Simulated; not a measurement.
# Mg(0001) / 4.5 Å vacuum / Mg(0001): how long must the leads be?

A convergence test of lead length for Mg(0001) / 4.5 Å vacuum / Mg(0001).

Method: plane-wave DFT, PBE, PAW files; density and current solved under bias between two reservoirs (Landauer), atoms on ideal sites.

## 1. The starting structure

The cell holds 14 atoms: 14 Mg. Its edges and angles: a = 3.209 Å, b = 3.209 Å, c = 49.762 Å, α = 90.0°, β = 90.0°, γ = 120.0°. It derives from Mg. Regions: left lead, 7 atoms (7 Mg); right lead, 7 atoms (7 Mg). Vacuum lies along c.

## 2. Leads of 15.6 Å

The density is solved on a 7×7 mesh with one point along the slab's normal, since vacuum closes the cell; the transmission takes a finer 16×16 mesh, because tunnelling weighs small parts of the zone. The current is taken at 300 K, and the energy step of 0.036 eV resolves that Fermi function; the density is filled with the wider smearing of 0.1 eV, which the coarser mesh needs. The outer part of each lead acts as a reservoir. Here each lead spans 15.6 Å between its outer planes; longer leads screen the junction better and cost more bands and plane waves.

input.yaml

```yaml
crystal:
  lattice:
    - [3.20927, 0.0, 0.0]
    - [-1.604635, 2.7793093476, 0.0]
    - [0.0, 0.0, 49.76198]
  atoms:
    - { symbol: Mg, position: [0.3333333333, 0.6666666667, 0.1406696438] }
    - { symbol: Mg, position: [0.6666666667, 0.3333333333, 0.1930221627] }
    - { symbol: Mg, position: [0.3333333333, 0.6666666667, 0.2453746816] }
    - { symbol: Mg, position: [0.6666666667, 0.3333333333, 0.2977272006] }
    - { symbol: Mg, position: [0.3333333333, 0.6666666667, 0.3500797195] }
    - { symbol: Mg, position: [0.6666666667, 0.3333333333, 0.4024322384] }
    - { symbol: Mg, position: [0.3333333333, 0.6666666667, 0.4547847574] }
    - { symbol: Mg, position: [0.3333333333, 0.6666666667, 0.5452152426] }
    - { symbol: Mg, position: [0.6666666667, 0.3333333333, 0.5975677616] }
    - { symbol: Mg, position: [0.3333333333, 0.6666666667, 0.6499202805] }
    - { symbol: Mg, position: [0.6666666667, 0.3333333333, 0.7022727994] }
    - { symbol: Mg, position: [0.3333333333, 0.6666666667, 0.7546253184] }
    - { symbol: Mg, position: [0.6666666667, 0.3333333333, 0.8069778373] }
    - { symbol: Mg, position: [0.3333333333, 0.6666666667, 0.8593303562] }
kpoints:
  mp_grid: { grid: [7, 7, 1] }
hamiltonian:
  xc: pbe
scf:
  occupations: { method: fermi_dirac, width: 0.1 }
  max_iter: 80
output:
  current_voltage:
    leads: [[2, 4], [9, 11]]
    bias: [0.5]
    kmesh: [16, 16]
    de: 0.036
    electrode_ends: [6, 7]
  write_potential: true
  write_density: true
  volumetric_format: npy
```

Command:

```sh
> dft run input.yaml --threads 8 --pin off --max-ram 14336MiB --backend cpu --events-out ev --progress --plain --runs-dir out
```

Numbers of over 12 decimals in the logs are rounded to 6 here.

Output:

```text
Engine: dft, aarch64-unknown-linux-gnu
Pseudopotentials: kind: paw
Pseudopotential: Mg, paw, valence charge 10, recommended cutoff 420 eV (normal), Mg.paw
Functional definition: PBE
  parameter kappa = 0.804
  parameter beta = 0.066725
  exchange = pbe_x(kappa = kappa, mu = beta*pi^2/3)
  correlation = pbe_c(beta = beta)
Crystal: 14 atoms, lattice volume = 443.855 Å³
Basis set: ecut = 420 eV, 8831 PW (Γ)
Bands: 84, of which v1, the nominal top of the filled ones, is band 70 counted from 1 (69 counted from 0)
Symmetry: 12 space group operations
Space group: P-6m2 (ITA 187), of the structure as read, at distance tolerance 7.6e-5 Å
k-points: 8 of 49 (time reversal used)
Non-local potential: Mg, projectors of the file, l = 0: 3, l = 1: 2, l = 2: 1
PAW form: soft (Blöchl's): semilocal exchange-correlation on the pseudo side does not see the compensation charge
PAW one-centre angular grid: Mg, 110 points (default); XC on 64 Gauss nodes
Initial density: superposition of atomic densities (neutral atoms: chi_scale 0, normalization atom), corrected by the library's trained network
Initial wavefunctions: pseudopotential atomic-orbital guess
Functional: x = pbe(κ = 0.804, μ = 0.219515), c = pbe(β = 0.066725)
SCF iter   1: F=—  HF=-26932.277542 eV  |F-HF|=—  |Δ(HF+E_count)|=         —  Δρ=1.06e-3  dr2=3.78e-1  ethr=1.77e-3  ⟨swp⟩=11.6  Hψ=3120  notcnv=0  defer=8
preconditioner: auto → LDOS  [metal: Δε(μ)=0.038 eV  Ē_g=4.865 eV  σ=0.100 eV  W_gap=0.10  n_scr=34 (ndim 8)  ℏωp=9.3 eV  f_vac=0.210  D(μ)=6.99/eV (n_scr^D=26)  β→1.0]
SCF iter   2: F=—  HF=-26932.271661 eV  |F-HF|=—  |Δ(HF+E_count)|=   5.88e-3  Δρ=3.93e-4  dr2=3.28e-2  ethr=2.70e-4  ⟨swp⟩=1.8  Hψ=789  notcnv=0  defer=7
SCF iter   3: F=—  HF=-26932.270556 eV  |F-HF|=—  |Δ(HF+E_count)|=   1.11e-3  Δρ=1.29e-4  dr2=1.94e-4  ethr=2.34e-5  ⟨swp⟩=2.0  Hψ=732  notcnv=0  defer=7
SCF iter   4: F=—  HF=-26932.270496 eV  |F-HF|=—  |Δ(HF+E_count)|=   5.98e-5  Δρ=3.17e-5  dr2=1.86e-5  ethr=1.39e-7  ⟨swp⟩=2.2  Hψ=1251  notcnv=0  defer=7
SCF iter   5: F=—  HF=-26932.270429 eV  |F-HF|=—  |Δ(HF+E_count)|=   6.68e-5  Δρ=1.04e-5  dr2=3.08e-6  ethr=1.33e-8  ⟨swp⟩=2.0  Hψ=1229  notcnv=0  defer=7
SCF iter   6: F=—  HF=-26932.270429 eV  |F-HF|=—  |Δ(HF+E_count)|=   2.98e-8  Δρ=2.59e-6  dr2=1.36e-7  ethr=2.20e-9  ⟨swp⟩=2.1  Hψ=1014  notcnv=0  defer=7
SCF iter   7: F=-26932.270429 eV  HF=-26932.270429 eV  |F-HF|=1.66e-8  |Δ(HF+E_count)|=   5.07e-9  Δρ=5.94e-7  dr2=2.00e-8  ethr=7.14e-11  ⟨swp⟩=10.4  Hψ=2001  notcnv=0
SCF 1 converged in 7 iterations: F = -26932.270429 eV  dr2 = 2.00e-8
  greatest PAW one-centre occupation: 1.000 electrons in one spin orbital (limit 2), on the Mg atom at site 4 (counted from 0), in its partial waves of l = 0
bias +0 V, iteration  1: dr2 7.22e-2 eV, mean Fermi level 3.2086 eV
bias +0 V, iteration  2: dr2 1.07e-2 eV, mean Fermi level 3.2122 eV
bias +0 V, iteration  3: dr2 2.55e-5 eV, mean Fermi level 3.2141 eV
bias +0 V, iteration  4: dr2 5.73e-6 eV, mean Fermi level 3.2139 eV
bias +0 V, iteration  5: dr2 5.05e-7 eV, mean Fermi level 3.2138 eV
bias +0 V, iteration  6: dr2 4.12e-8 eV, mean Fermi level 3.2138 eV
bias +0.5 V, iteration  1: dr2 2.02e1 eV, mean Fermi level 3.1659 eV
bias +0.5 V, iteration  2: dr2 2.61e0 eV, mean Fermi level 3.2041 eV
bias +0.5 V, iteration  3: dr2 1.96e-2 eV, mean Fermi level 3.2118 eV
bias +0.5 V, iteration  4: dr2 6.50e-4 eV, mean Fermi level 3.2128 eV
bias +0.5 V, iteration  5: dr2 9.28e-5 eV, mean Fermi level 3.2125 eV
bias +0.5 V, iteration  6: dr2 1.27e-5 eV, mean Fermi level 3.2125 eV
bias +0.5 V, iteration  7: dr2 1.83e-6 eV, mean Fermi level 3.2125 eV
bias +0.5 V, iteration  8: dr2 3.13e-7 eV, mean Fermi level 3.2126 eV
bias +0.5 V, iteration  9: dr2 5.65e-8 eV, mean Fermi level 3.2126 eV
transmission: 84 of 840 steps passed
transmission: 168 of 840 steps passed
[...]
transmission: 840 of 840 steps passed
WARN: The output density's exchange-correlation potential varies sharply where the density is thin. Do not read a vacuum level from v_tot or v_xc, or from such a field of the output density. On a cell that repeats whose density bears no net charge and no dipole along the vacuum's axis use v_es (v_loc + v_h of the components); under efield.dipole_correction with no amplitude use v_es + v_field, which holds any externa [...]
SCF converged after 7 iterations
Free energy (F): -26932.270429 eV
Harris-Foulkes:  -26932.270429 eV  (|F-HF|=1.66e-8)
Internal energy: -26932.041872 eV  (E = F + TS)
E sigma→0 (E₀):  -26932.156151 eV
Entropy (-TS):   -0.228557 eV (-16.326 meV/atom)
Fermi energy:    3.227045 eV
--- Per-component energies (eV) ---
  E_band       = -5363.476758
  E_kinetic    = 1043.541814
  E_local      = -98540.573361  (includes V_loc(G=0)·N_el)
  E_nonlocal   = 1340.498098
  E_hartree    = 45850.469480
  E_xc         = -394.523590
  E_vxc        = -508.799436  (∫ρ·V_xc dr)
  E_paw        = -4096.819564  (= ΣΔE_a)
  E_vpaw       = -399.038815  (= ΣTr[D̂ρ^β])
  E_aug_tail   = -0.000052  (compensation charges beyond the density's cutoff)
  E_ewald      = 27865.365303
  E_smearing   = -0.228557  (= −TS)
  E_closure    = -0.000000  (closes the sum)
  Σ components = -26932.270429   (vs F -26932.270429, Δ=0.00e0)
--- Band table (eV; the first three rows and the last of 8) ---
  k-point 0: bands = [... 66 lower, -0.4271, -0.2744, 0.7078, 0.9831, 1.7326, 2.0893, 3.2213, 3.6346, ... 10 higher]
  k-point 1: bands = [... 66 lower, -0.0394, 0.1123, 1.0930, 1.3693, 2.1025, 2.4587, 3.5935, 4.0023, ... 10 higher]
  k-point 2: bands = [... 66 lower, 1.1099, 1.2577, 2.2279, 2.4990, 3.2100, 3.5586, 4.6206, 4.9972, ... 10 higher]
  k-point 7: bands = [... 66 lower, 3.5073, 3.5247, 3.5699, 3.5822, 3.5839, 3.6184, 3.8500, 3.8593, ... 10 higher]
--- Current–voltage curve ---
  leads      : [2, 4] from 7.00 to 22.63 and [9, 11] from 27.13 to 42.76 Å, reservoirs outside 16.63 and 33.13
  electrodes : end at 22.63 and 27.13 Å
  density    : 120 bands, filled at a thermal energy of 1.000e-1 eV; current at 300 K
  bias (V)   current (A)   every other point   every other energy   edges, levels   drop (V)   electrons moved   misfit (meV)   iterations
        +0      0.0000e0            0.0000e0             0.0000e0        0.0000e0     +0.000            0.00e0          972.1   6
      +0.5     7.0807e-6           7.1247e-6            7.0795e-6       1.1164e-9     +0.380           9.48e-3         1000.2   9
  At 0 V the conductance is 1.8344e-5 S, 2.0566e14 S/m².
```

The job ended after 56 s (8 threads of Arm Neoverse V2, shared host; peak memory 2 GiB).

In the SCF lines HF is the Harris–Foulkes energy and dr2 the Hartree energy of the density residual, in eV; the loop may stop once dr2 is under the threshold and the program's other checks hold. Hψ counts applications of the Hamiltonian.

The run finished; it serves as a test, and its numbers are not taken as the result.

## 3. Leads of 23.4 Å

Here each lead spans 23.4 Å between its outer planes; longer leads screen the junction better and cost more bands and plane waves.

System of this step: Mg(0001) / 4.5 Å vacuum / Mg(0001). The cell holds 20 atoms: 20 Mg. Its edges and angles: a = 3.209 Å, b = 3.209 Å, c = 65.393 Å, α = 90.0°, β = 90.0°, γ = 120.0°. It derives from Mg. Regions: left lead, 10 atoms (10 Mg); right lead, 10 atoms (10 Mg). Vacuum lies along c.

input.yaml

```yaml
crystal:
  lattice:
    - [3.20927, 0.0, 0.0]
    - [-1.604635, 2.7793093476, 0.0]
    - [0.0, 0.0, 65.39297]
  atoms:
    - { symbol: Mg, position: [0.3333333333, 0.6666666667, 0.1070451457] }
    - { symbol: Mg, position: [0.6666666667, 0.3333333333, 0.1468837552] }
    - { symbol: Mg, position: [0.3333333333, 0.6666666667, 0.1867223648] }
    - { symbol: Mg, position: [0.6666666667, 0.3333333333, 0.2265609744] }
    - { symbol: Mg, position: [0.3333333333, 0.6666666667, 0.2663995839] }
    - { symbol: Mg, position: [0.6666666667, 0.3333333333, 0.3062381935] }
    - { symbol: Mg, position: [0.3333333333, 0.6666666667, 0.3460768031] }
    - { symbol: Mg, position: [0.6666666667, 0.3333333333, 0.3859154126] }
    - { symbol: Mg, position: [0.3333333333, 0.6666666667, 0.4257540222] }
    - { symbol: Mg, position: [0.6666666667, 0.3333333333, 0.4655926317] }
    - { symbol: Mg, position: [0.6666666667, 0.3333333333, 0.5344073683] }
    - { symbol: Mg, position: [0.3333333333, 0.6666666667, 0.5742459778] }
    - { symbol: Mg, position: [0.6666666667, 0.3333333333, 0.6140845874] }
    - { symbol: Mg, position: [0.3333333333, 0.6666666667, 0.6539231969] }
    - { symbol: Mg, position: [0.6666666667, 0.3333333333, 0.6937618065] }
    - { symbol: Mg, position: [0.3333333333, 0.6666666667, 0.7336004161] }
    - { symbol: Mg, position: [0.6666666667, 0.3333333333, 0.7734390256] }
    - { symbol: Mg, position: [0.3333333333, 0.6666666667, 0.8132776352] }
    - { symbol: Mg, position: [0.6666666667, 0.3333333333, 0.8531162448] }
    - { symbol: Mg, position: [0.3333333333, 0.6666666667, 0.8929548543] }
kpoints:
  mp_grid: { grid: [7, 7, 1] }
hamiltonian:
  xc: pbe
scf:
  occupations: { method: fermi_dirac, width: 0.1 }
  max_iter: 80
output:
  current_voltage:
    leads: [[4, 6], [14, 16]]
    bias: [0.5]
    kmesh: [16, 16]
    de: 0.036
    electrode_ends: [9, 10]
  write_potential: true
  write_density: true
  volumetric_format: npy
```

Output:

```text
[...]
Crystal: 20 atoms, lattice volume = 583.276 Å³
Basis set: ecut = 420 eV, 11547 PW (Γ)
Bands: 120, of which v1, the nominal top of the filled ones, is band 100 counted from 1 (99 counted from 0)
Symmetry: 12 space group operations
[...]
k-points: 8 of 49 (time reversal used)
[...]
SCF iter   1: F=—  HF=-38475.166997 eV  |F-HF|=—  |Δ(HF+E_count)|=         —  Δρ=1.06e-3  dr2=8.52e-1  ethr=1.77e-3  ⟨swp⟩=10.8  Hψ=4465  notcnv=0  defer=21
[...]
SCF iter   6: F=-38475.157775 eV  HF=-38475.157775 eV  |F-HF|=2.21e-8  |Δ(HF+E_count)|=   2.30e-8  Δρ=1.71e-6  dr2=3.60e-8  ethr=5.00e-11  ⟨swp⟩=13.2  Hψ=3342  notcnv=0
SCF 1 converged in 6 iterations: F = -38475.157775 eV  dr2 = 3.60e-8
[...]
bias +0 V, iteration  1: dr2 1.71e-2 eV, mean Fermi level 3.7732 eV
bias +0 V, iteration  2: dr2 2.72e-4 eV, mean Fermi level 3.7775 eV
bias +0 V, iteration  3: dr2 1.01e-5 eV, mean Fermi level 3.7783 eV
bias +0 V, iteration  4: dr2 2.10e-7 eV, mean Fermi level 3.7785 eV
bias +0 V, iteration  5: dr2 8.87e-9 eV, mean Fermi level 3.7785 eV
bias +0.5 V, iteration  1: dr2 5.47e1 eV, mean Fermi level 3.7464 eV
bias +0.5 V, iteration  2: dr2 2.79e0 eV, mean Fermi level 3.7813 eV
bias +0.5 V, iteration  3: dr2 1.35e-2 eV, mean Fermi level 3.7804 eV
bias +0.5 V, iteration  4: dr2 7.55e-4 eV, mean Fermi level 3.7816 eV
bias +0.5 V, iteration  5: dr2 6.36e-5 eV, mean Fermi level 3.7816 eV
bias +0.5 V, iteration  6: dr2 1.91e-6 eV, mean Fermi level 3.7816 eV
bias +0.5 V, iteration  7: dr2 1.18e-7 eV, mean Fermi level 3.7816 eV
bias +0.5 V, iteration  8: dr2 2.56e-8 eV, mean Fermi level 3.7816 eV
transmission: 102 of 1020 steps passed
transmission: 204 of 1020 steps passed
[...]
transmission: 1020 of 1020 steps passed
[...]
SCF converged after 6 iterations
Free energy (F): -38475.157775 eV
[...]
Internal energy: -38474.867739 eV  (E = F + TS)
E sigma→0 (E₀):  -38475.012757 eV
Entropy (-TS):   -0.290036 eV (-14.502 meV/atom)
Fermi energy:    3.772514 eV
[...]
--- Band table (eV; the first three rows and the last of 8) ---
  k-point 0: bands = [... 96 lower, 0.6739, 0.8121, 1.5353, 1.7673, 2.2479, 2.5147, 3.3828, 3.6524, ... 16 higher]
  k-point 1: bands = [... 96 lower, 1.0586, 1.1959, 1.9178, 2.1514, 2.6169, 2.8842, 3.7560, 4.0220, ... 16 higher]
  k-point 2: bands = [... 96 lower, 2.1973, 2.3306, 3.0435, 3.2725, 3.7212, 3.9827, 4.8075, 5.0611, ... 16 higher]
  k-point 7: bands = [... 96 lower, 4.0934, 4.1134, 4.1138, 4.1350, 4.1423, 4.1702, 4.2568, 4.2608, ... 16 higher]
--- Current–voltage curve ---
[...]
electrodes : end at 30.45 and 34.95 Å
  density    : 160 bands, filled at a thermal energy of 1.000e-1 eV; current at 300 K
[...]
+0.5     6.9497e-6           6.9493e-6            6.9486e-6      4.7366e-10     +0.409           9.58e-3           44.8   8
  At 0 V the conductance is 1.8374e-5 S, 2.0600e14 S/m².
```

The job ended after 78 s (8 threads; peak memory 3.2 GiB; 8.1 min of CPU time).

Numbers from this step:

```yaml
free_energy: -38475.1578 eV
energy_at_zero_smearing: -38475.0128 eV
fermi_energy: 3.773 eV
conductance_at_0_v: 2.06e14 S/m²
conductance_at_0_v_per_cell: 0.2371 G₀
current_at_0p5_v: 6.95e-6 A
voltage_drop_at_0p5_v: 0.4090 V
cell_area: 8.920 Å²
i_v_at_the_lowest_positive_bias_per_cell: 0.1794 G₀
```

Cell area 8.920 Å². Table of current through one cell, I by bias:

```
bias (V)  current through one cell, I (μA)
   0.000                                 0
   0.500                              6.95
```

Curves for up to five of the biases; the window between the two Fermi levels is ±V/2. The transmission per spin, zone mean by energy, zero at the mean Fermi level; read off at these points:

```
energy (eV)    0 V  0.5 V
     -0.540      -  0.145
     -0.504      -  0.137
     -0.468      -  0.129
     -0.432      -  0.136
     -0.396      -  0.141
     -0.360      -  0.145
     -0.324      -  0.150
     -0.288  0.186  0.155
     -0.252  0.189  0.159
     -0.216  0.199  0.161
     -0.180  0.206  0.170
     -0.144  0.214  0.181
     -0.108  0.220  0.179
     -0.072  0.227  0.182
     -0.036  0.231  0.182
      0.000  0.232  0.171
      0.036  0.247  0.188
      0.072  0.259  0.179
      0.108  0.254  0.185
      0.144  0.252  0.189
      0.180  0.268  0.193
      0.216  0.255  0.169
      0.252  0.267  0.187
      0.288  0.274  0.195
      0.324      -  0.201
      0.360      -  0.228
      0.396      -  0.260
      0.432      -  0.268
      0.468      -  0.273
      0.504      -  0.275
      0.540      -  0.288
```

The open channels of the leads at 0 V, zone mean by energy, zero at the Fermi level:

```
energy (eV)  channels left  channels right
     -0.288          0.848           0.848
     -0.252          0.824           0.824
     -0.216          0.871           0.871
     -0.180          0.895           0.895
     -0.144          0.941           0.941
     -0.108          0.941           0.941
     -0.072          0.941           0.941
     -0.036          0.941           0.941
      0.000          0.918           0.918
      0.036           1.06            1.06
      0.072           1.06            1.06
      0.108          0.965           0.965
      0.144          0.988           0.988
      0.180           1.08            1.08
      0.216           1.01            1.01
      0.252           1.01            1.01
      0.288          0.965           0.965
```

Table of Hartree potential energy less that at 0 V, planar mean, 0.5 V by z:

```
z (Å)  Hartree potential energy less that at 0 V, planar mean, 0.5 V (eV)
    0                                                            -0.00603
    2                                                              0.0914
    4                                                               0.186
    6                                                               0.246
    8                                                               0.252
   10                                                               0.244
   12                                                               0.239
   14                                                               0.232
   16                                                               0.226
   18                                                               0.212
   20                                                               0.212
   22                                                               0.220
   24                                                               0.201
   26                                                               0.199
   28                                                               0.188
   30                                                               0.194
   32                                                               0.122
   34                                                              -0.187
   36                                                              -0.192
   38                                                              -0.185
   40                                                              -0.189
   42                                                              -0.190
   44                                                              -0.208
   46                                                              -0.210
   48                                                              -0.219
   50                                                              -0.227
   52                                                              -0.238
   54                                                              -0.242
   56                                                              -0.243
   58                                                              -0.252
   60                                                              -0.248
   62                                                              -0.172
   64                                                             -0.0739
```

The biased cycles converged, and the potential of a lead differs from one period to the next by at most 45 meV, within some hundredths of an eV as wanted.

(Continued in part 2 of 2.)

[Logs are printed without paths, hosts, clocks, repeated set-up lines and the standing remarks that a program may print on its own settings, such as how far it seeks lower states.]

[Hosts, paths, dates, database ids (printed as entryN), source tags and the programs' standing remarks are cut or masked in the printed files.]
